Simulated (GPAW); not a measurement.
# O K-edge XANES of TaVO4 (Cmmm), part 2 of 4

How do site, polarisation and core hole shape the O K edge of TaVO4 (Cmmm)?

GPAW 26.7.0; X-ray absorption from dipole matrix elements to empty bands, plane-wave PAW LDA+U.

So far. Step 2 (Ground state of the crystal): The mesh shows a gap of 1.83 eV, so the hole is first treated in a charged cell, without the excited electron. Step 3 (Spectrum without a core hole, O atom 5): Main maxima below 24 eV (height): 1.9 eV (1.26), 3.5 eV (1.96), 8.0 eV (1.43), 12.1 eV (1.98) and 21.2 eV (0.60). A K edge sees empty p states; the first features are O p mixed into the empty d states of the Ta and V neighbours, and the broad ones above probably into the cations' higher empty bands.

## Step 4: Spectrum without a core hole, O atom 9

Without a hole the spectrum is the empty density of states of the right symmetry on the absorber, weighted by matrix elements. It needs only the small cell and serves as the baseline. The data set with a hole of occupation 0 only carries the core orbital.

The absorber has 2 Ta at 2.02 Å and 1 V at 2.07 Å (distorted trigonal planar, site symmetry m2m).

Input file xas.py:

```python
import numpy as np
from ase import Atoms
from ase.parallel import parprint, paropen
from gpaw import GPAW, PW, FermiDirac, Mixer, MixerDif, setup_paths
from gpaw.test import gen
setup_paths.insert(0, '.')
gen('O', name='nch1s', xcname='LDA', corehole=(1, 0, 0), write_xml=True)
from gpaw.mpi import world
world.barrier()

atoms = Atoms('Ta2V2O8',
    cell=[[6.61276025, 0, 0],
     [3.30638013, 3.36477186, 3.10972858],
     [3.30638013, -3.36477186, 3.10972858]],
    scaled_positions=[[0.75, 0.25, 0.25],
     [0.25, 0.75, 0.75],
     [0.5, 0, 0],
     [0, 0.5, 0.5],
     [0.452009, 0.25, 0.25],
     [0.952009, 0.75, 0.75],
     [0.047991, 0.25, 0.25],
     [0.547991, 0.75, 0.75],
     [0.5, 0.692707, 0.307293],
     [0, 0.192707, 0.807293],
     [0.5, 0.307293, 0.692707],
     [0, 0.807293, 0.192707]],
    magmoms=[0.0, 0.0, 2.0, -2.0, 0.0, 0.0, 0.0, 0.0, 0.0, 0.0, 0.0, 0.0],
    pbc=True)
atoms.calc = calc = GPAW(legacy_gpaw=True, mode=PW(500, force_complex_dtype=True), xc='LDA', setups={'V': ':d,4', 8: 'nch1s'},
    kpts={'size': (3, 3, 3), 'gamma': True}, occupations=FermiDirac(0.02),
    charge=0, mixer=MixerDif(0.05, 8, 50), maxiter=150,
    convergence={'density': 0.0001, 'eigenstates': 1e-6}, txt='scf.txt')
energy = atoms.get_potential_energy() + calc.get_reference_energy()
ef = calc.get_fermi_level()
out = dict(energy=energy, fermi=ef, forces=atoms.get_forces().tolist(), magmoms=atoms.get_magnetic_moments().tolist())
parprint(f'all-electron energy {energy:.4f} eV, Fermi level {ef:.4f} eV')
ev = np.array([[calc.get_eigenvalues(k, s) for k in range(len(calc.get_ibz_k_points()))] for s in range(calc.get_number_of_spins())])
out['homo'], out['lumo'], out['counts'] = ev[ev < ef].max(), ev[ev > ef].min(), sorted(set((ev < ef).sum((0, 2)).tolist()))
out['filled'] = (ev[:, 0] < ef).sum(1).tolist()

from ase.units import Ha
from gpaw.xas import dipole_matrix_elements
nb = int(calc.get_number_of_electrons() / 2) + 105
top, nb = nb, nb + 8 + nb // 12
nscf = calc.fixed_density(kpts={'size': (3, 3, 3), 'gamma': True}, nbands=nb,
    convergence={'bands': top, 'eigenstates': 5e-3}, maxiter=60, txt='nscf.txt')
cell = atoms.cell.array
ops = [cell.T @ U.T @ np.linalg.inv(cell.T) for U in nscf.wfs.kd.symmetry.op_scc]
filled = [50, 50]  # bands filled in the ground state, by spin
E = np.arange(-25, 34, 0.1)
fwhm = np.interp(E, [4, 25], [0.9, 3.5])
Y, X, zero, highest = 0, 0, 1e9, 1e9
for spin in range(nscf.get_number_of_spins()):
    wfs = nscf.wfs
    mine = wfs.bd.get_slice()  # this rank's bands
    A = dipole_matrix_elements(wfs.setups[8])
    eps = np.zeros((wfs.kd.nibzkpts, nb))
    d = np.zeros((3, A.shape[1], wfs.kd.nibzkpts, nb), complex)
    for kpt in wfs.kpt_u:
        if kpt.s == spin and 8 in kpt.P_ani:
            eps[kpt.k, mine] = kpt.eps_n * Ha
            d[:, :, kpt.k, mine] = (kpt.weight * wfs.nspins / 2) ** 0.5 * np.inner(A, kpt.P_ani[8])
    world.sum(eps)
    world.sum(d)
    T = np.einsum('amkn,bmkn->abkn', d, d.conj()).real
    T = sum(np.einsum('ai,ijkn,bj->abkn', R, T, R) for R in ops) / len(ops)
    empty = np.ones_like(eps, bool) & (np.arange(nb) >= filled[spin])
    zero, highest = min(zero, eps[empty].min()), min(highest, eps[:, top - 1].min())
    lines = [(eps, T, empty)] if spin == 0 else lines + [(eps, T, empty)]
for eps, T, empty in lines:
    f = np.einsum('aakn->akn', T).reshape(3, -1)
    x = eps.ravel() - zero
    w = np.interp(x, E, fwhm) / 2.35482
    g = np.exp(-0.5 * ((E[:, None] - x) / w) ** 2) / (w * (2 * np.pi) ** 0.5)
    Y = Y + (f * empty.ravel()) @ g.T
    X = X + (f * ~empty.ravel()) @ g.T
out.update(E=E.round(2).tolist(), xas=Y.tolist(), xes=X.tolist(), zero=zero, valid=highest - zero, nk=len(eps), nb=nb)
for i in range(0, len(E), 10):
    parprint(f'{E[i]:7.2f}', *(f'{v:10.3e}' for v in Y[:, i]))
import json
with paropen('out.json', 'w') as f:
    json.dump(out, f)
```

On the command line:

```
> OMP_NUM_THREADS=1 mpirun -n 4 gpaw python xas.py
```

Numbers of over 12 decimals in the logs are rounded to 6 here.

Log:

```text
Input parameters:
  convergence: {density: 0.0001,
                eigenstates: 1e-06}
  kpts: {gamma: True,
         size: (3, 3, 3)}
  maxiter: 150
  mixer: {backend: pulay,
          beta: 0.05,
          method: difference,
          nmaxold: 8,
          weight: 50}
  mode: {ecut: 500.0,
         force_complex_dtype: True,
         name: pw}
  occupations: {fixmagmom: False,
                name: fermi-dirac,
[...]
2s:      -0.872866    -0.873954
2p:      -0.337925    -0.341740
*d:                    0.050276
*f:                    0.077289
-------------------------------
all-electron energy -915715.4269 eV, Fermi level 6.5357 eV
 -25.00 7.261e-252 6.205e-253 2.870e-252
 -24.00 3.997e-242 3.612e-243 1.618e-242
 -23.00 1.403e-232 1.344e-233 5.808e-233
 -22.00 3.142e-223 3.201e-224 1.327e-223
[...]
32.00  1.344e-04  1.444e-04  1.968e-04
  33.00  1.447e-04  1.765e-04  2.354e-04
[key lines of the parts left out:]
Converged after 24 iterations.
Dipole moment: (-0.000000, -0.000000, -0.000000) |e|*Ang
Free energy:   -112.319554
Fermi level: 6.53567
```

It took 2.1 min on 4 MPI ranks of Intel Xeon Platinum 8259CL at 2.50GHz (Skylake/Cascade Lake), shared host; peak memory 0.44 GiB; 8.4 min of CPU time.

The O K spectrum, O atom 9, no core hole (energy from the lowest empty level; intensity scaled to a mean of 1 over the first 20 eV; polarised curves are means over the symmetry-equivalent atoms):

```csv
E (eV),isotropic,ε ∥ x,ε ∥ y,ε ∥ z
-2.0,0.00,0.00,0.00,0.00
-1.5,0.00,0.00,0.00,0.00
-1.0,0.00,0.00,0.00,0.00
-0.5,0.03,0.00,0.07,0.00
0.0,0.18,0.01,0.44,0.07
0.5,0.51,0.15,1.00,0.38
1.0,0.89,0.59,1.25,0.85
1.5,1.26,1.70,0.96,1.13
2.0,1.56,3.33,0.53,0.82
2.5,1.42,3.39,0.60,0.27
3.0,1.31,2.48,1.13,0.31
3.5,0.92,1.30,1.09,0.39
4.0,0.60,0.39,1.09,0.31
4.5,0.35,0.11,0.73,0.22
5.0,0.27,0.11,0.41,0.29
5.5,0.69,0.25,1.03,0.80
6.0,1.23,0.31,1.75,1.64
6.5,1.50,0.29,1.75,2.45
7.0,1.55,0.43,1.44,2.76
7.5,1.58,0.85,1.40,2.48
8.0,1.56,1.27,1.41,2.00
8.5,1.38,1.33,1.26,1.54
9.0,1.22,1.09,1.15,1.41
9.5,1.13,0.82,1.10,1.49
10.0,1.08,0.67,1.03,1.53
10.5,1.13,0.79,1.01,1.61
11.0,1.34,1.12,1.09,1.81
11.5,1.60,1.49,1.33,1.98
12.0,1.77,1.65,1.73,1.94
12.5,1.77,1.47,2.13,1.69
13.0,1.60,1.10,2.36,1.33
13.5,1.36,0.78,2.32,0.99
14.0,1.12,0.61,2.03,0.73
14.5,0.90,0.56,1.57,0.56
15.0,0.71,0.56,1.09,0.47
15.5,0.57,0.57,0.71,0.44
16.0,0.49,0.55,0.47,0.44
16.5,0.44,0.50,0.33,0.47
17.0,0.40,0.42,0.27,0.51
17.5,0.38,0.35,0.27,0.53
18.0,0.39,0.33,0.30,0.54
18.5,0.43,0.38,0.37,0.54
19.0,0.49,0.49,0.47,0.52
19.5,0.57,0.63,0.58,0.49
20.0,0.63,0.75,0.68,0.47
20.5,0.68,0.85,0.74,0.44
21.0,0.68,0.89,0.73,0.43
21.5,0.67,0.91,0.67,0.42
22.0,0.64,0.91,0.57,0.42
22.5,0.61,0.92,0.46,0.43
23.0,0.58,0.94,0.37,0.43
23.5,0.56,0.95,0.30,0.42
24.0,0.54,0.93,0.26,0.41
24.5,0.51,0.89,0.25,0.40
25.0,0.49,0.82,0.25,0.39
25.5,0.46,0.73,0.26,0.40
26.0,0.45,0.65,0.28,0.41
26.5,0.44,0.59,0.30,0.44
27.0,0.45,0.55,0.32,0.48
27.5,0.47,0.53,0.35,0.53
28.0,0.49,0.52,0.38,0.57
28.5,0.52,0.52,0.41,0.62
29.0,0.54,0.53,0.44,0.66
29.5,0.57,0.54,0.48,0.71
30.0,0.61,0.56,0.52,0.76
30.5,0.67,0.60,0.58,0.82
31.0,0.73,0.65,0.65,0.90
31.5,0.81,0.70,0.73,0.99
32.0,0.89,0.75,0.81,1.10
```

Main maxima below 24 eV (height): 2.0 eV (1.56), 7.7 eV (1.59), 12.2 eV (1.79) and 20.9 eV (0.69). 

The same matrix elements for filled bands give the O K emission of O atom 9 (ground-state approximation; energy from the lowest empty level, largest value 1):

```csv
E (eV),emission
-24.00,0.00
-23.25,0.00
-22.50,0.00
-21.75,0.00
-21.00,0.00
-20.25,0.00
-19.50,0.00
-18.75,0.00
-18.00,0.00
-17.25,0.00
-16.50,0.00
-15.75,0.00
-15.00,0.00
-14.25,0.00
-13.50,0.00
-12.75,0.00
-12.00,0.00
-11.25,0.00
-10.50,0.00
-9.75,0.00
-9.00,0.01
-8.25,0.13
-7.50,0.48
-6.75,0.80
-6.00,0.60
-5.25,0.70
-4.50,0.98
-3.75,0.71
-3.00,0.55
-2.25,0.24
-1.50,0.03
-0.75,0.00
0.00,0.00
0.75,0.00
1.50,0.00
2.25,0.00
3.00,0.00
```

Emission maxima: -6.8 eV (0.80) and -4.6 eV (1.00).

## Step 5: Cell without a hole, the energy reference

The photon energy needs a difference of total energies, so the cell and mesh of the coming hole run are first run without a hole.

This run holds the same structure in another cell (a 6.613 → 5.650 Å, α 73.1 → 108.4°, β 54.2 → 66.8°, γ 54.2 → 73.1°).

Input file scf.py:

```python
import numpy as np
from ase import Atoms
from ase.parallel import parprint, paropen
from gpaw import GPAW, PW, FermiDirac, Mixer, MixerDif, setup_paths
from gpaw.test import gen
setup_paths.insert(0, '.')
gen('O', name='nch1s', xcname='LDA', corehole=(1, 0, 0), write_xml=True)
from gpaw.mpi import world
world.barrier()

atoms = Atoms('Ta2V2O8',
    cell=[[3.30638013, 3.36477186, 3.10972858],
     [3.30638013, -3.36477186, 3.10972858],
     [3.30638013, 3.36477186, -3.10972858]],
    scaled_positions=[[0.25, 0, 0.75],
     [0.75, 0, 0.25],
     [0, 0.5, 0.5],
     [0.5, 0.5, 0],
     [0.25, 0.702009, 0.452009],
     [0.75, 0.702009, 0.952009],
     [0.25, 0.297991, 0.047991],
     [0.75, 0.297991, 0.547991],
     [0.692707, 0.807293, 0.5],
     [0.192707, 0.807293, 0],
     [0.307293, 0.192707, 0.5],
     [0.807293, 0.192707, 0]],
    magmoms=[0.0, 0.0, 2.0, -2.0, 0.0, 0.0, 0.0, 0.0, 0.0, 0.0, 0.0, 0.0],
    pbc=True)
atoms.calc = calc = GPAW(legacy_gpaw=True, mode=PW(500, force_complex_dtype=True), xc='LDA', setups={'V': ':d,4', 4: 'nch1s'},
    kpts={'size': (3, 3, 3), 'gamma': True}, occupations=FermiDirac(0.02),
    charge=0, mixer=MixerDif(0.05, 8, 50), maxiter=150,
    convergence={'density': 0.0001, 'eigenstates': 1e-6}, txt='scf.txt')
energy = atoms.get_potential_energy() + calc.get_reference_energy()
ef = calc.get_fermi_level()
out = dict(energy=energy, fermi=ef, forces=atoms.get_forces().tolist(), magmoms=atoms.get_magnetic_moments().tolist())
parprint(f'all-electron energy {energy:.4f} eV, Fermi level {ef:.4f} eV')
ev = np.array([[calc.get_eigenvalues(k, s) for k in range(len(calc.get_ibz_k_points()))] for s in range(calc.get_number_of_spins())])
out['homo'], out['lumo'], out['counts'] = ev[ev < ef].max(), ev[ev > ef].min(), sorted(set((ev < ef).sum((0, 2)).tolist()))
out['filled'] = (ev[:, 0] < ef).sum(1).tolist()
import json
with paropen('out.json', 'w') as f:
    json.dump(out, f)
```

On the command line:

```
> OMP_NUM_THREADS=1 mpirun -n 4 gpaw python scf.py
```

Log:

```text
Input parameters:
  convergence: {density: 0.0001,
                eigenstates: 1e-06}
  kpts: {gamma: True,
         size: (3, 3, 3)}
  maxiter: 150
  mixer: {backend: pulay,
          beta: 0.05,
          method: difference,
          nmaxold: 8,
          weight: 50}
  mode: {ecut: 500.0,
         force_complex_dtype: True,
         name: pw}
  occupations: {fixmagmom: False,
                name: fermi-dirac,
[...]
2s(2) :    -0.872866     1.079797
*s    :     0.127134
2p(4) :    -0.337925     0.876472
*p    :     0.662075
*d    :     0.000000
--------------------------------

Diagonalizing with gridspacing h=0.050

state   all-electron     PAW
-------------------------------
2s:      -0.872866    -0.873954
2p:      -0.337925    -0.341740
*d:                    0.050276
*f:                    0.077289
-------------------------------
all-electron energy -915715.4265 eV, Fermi level 6.5358 eV
[key lines of the parts left out:]
Converged after 25 iterations.
Dipole moment: (-0.000000, -0.000000, -0.000000) |e|*Ang
Free energy:   -112.319144
Fermi level: 6.53580
```

It took 63 s on 4 MPI ranks; peak memory 0.3 GiB; 4.2 min of CPU time.

Reference energy: -915715.426 eV with the cores included.

(Part 2 of 4 ends here.)

[Banner, clock and machine lines of the logs are left out without a mark of their own.]

[Logs are printed without paths, hosts, clocks, repeated set-up lines and the standing remarks that a program may print on its own settings, such as how far it seeks lower states.]

[Hosts, paths, dates, database ids (printed as entryN), source tags and the programs' standing remarks are cut or masked in the printed files.]

[Lists of maxima count a maximum above −3 eV only where it reaches 4 % of the highest in the window and stands out from its surroundings by 2 % of it (1.5 % where it reaches 55 %); shoulders and weaker maxima are passed over, and of the rest the first, up to two pre-edge ones and the few strongest are named.]
